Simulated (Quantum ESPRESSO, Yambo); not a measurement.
Planning a run of Quantum ESPRESSO 7.5 on Hf2CO2 (MXene monolayer). The input:

```
&control
  calculation = 'bands'
  prefix = 'x'
  outdir = 'o'
  pseudo_dir = 'pseudo'
/
&system
  ibrav = 0
  nat = 5
  ntyp = 3
  ecutwfc = 74.0
  nbnd = 52
  force_symmorphic = .true.
  noncolin = .true.
  lspinorb = .true.
/
&electrons
  conv_thr = 1e-9
  electron_maxstep = 80
  diago_full_acc = .true.
  diago_thr_init = 5e-6
/
ATOMIC_SPECIES
  C 12.011 C.upf
  Hf 178.49 Hf.upf
  O 15.999 O.upf
CELL_PARAMETERS angstrom
  3.2699808580 -0.0000000000 0.0000000000
  -1.6349904290 2.8318864930 0.0000000000
  0.0000000000 0.0000000000 18.0000000000
ATOMIC_POSITIONS crystal
  C 0.0000000000 0.0000000000 0.5000000000
  Hf 0.3333333333 0.6666666667 0.5765736069
  Hf 0.6666666667 0.3333333333 0.4234263931
  O 0.6666666667 0.3333333333 0.6280473327
  O 0.3333333333 0.6666666667 0.3719526673
K_POINTS crystal
  25
  0.00000000 0.00000000 0.00000000 1
  0.06250000 0.00000000 0.00000000 1
  0.12500000 0.00000000 0.00000000 1
  0.18750000 0.00000000 0.00000000 1
  0.25000000 0.00000000 0.00000000 1
  0.31250000 0.00000000 0.00000000 1
  0.37500000 0.00000000 0.00000000 1
  0.43750000 0.00000000 0.00000000 1
  0.50000000 0.00000000 0.00000000 1
  0.47916667 0.04166667 0.00000000 1
  0.45833333 0.08333333 0.00000000 1
  0.43750000 0.12500000 0.00000000 1
  0.41666666 0.16666666 0.00000000 1
  0.39583333 0.20833333 0.00000000 1
  0.37500000 0.25000000 0.00000000 1
  0.35416666 0.29166666 0.00000000 1
  0.33333333 0.33333333 0.00000000 1
  0.29166666 0.29166666 0.00000000 1
  0.25000000 0.25000000 0.00000000 1
  0.20833333 0.20833333 0.00000000 1
  0.16666666 0.16666666 0.00000000 1
  0.12500000 0.12500000 0.00000000 1
  0.08333333 0.08333333 0.00000000 1
  0.04166667 0.04166667 0.00000000 1
  0.00000000 0.00000000 0.00000000 1
```

```sh
OMP_NUM_THREADS=1 mpirun -n 8 pw.x -nk 8 -in pw.in > pw.out
```

Q: Estimate wall time and host memory on 8 MPI ranks of Arm Neoverse V2, shared host.

It took 55 s; on shared hardware allow 28 s to 1.8 min. Peak host memory was 1.9 GiB.

[Paths, hosts, dates, memory and timing lines, banners, echoed tables and standing remarks are left out of the program output.]

[Logs are printed without paths, hosts, clocks, repeated set-up lines and the standing remarks that a program may print on its own settings, such as how far it seeks lower states.]

[Runs of the session that timed out or met a known fault of the program may be left out.]

[Hosts, paths, dates, database ids (printed as entryN), source tags and the programs' standing remarks are cut or masked in the printed files.]
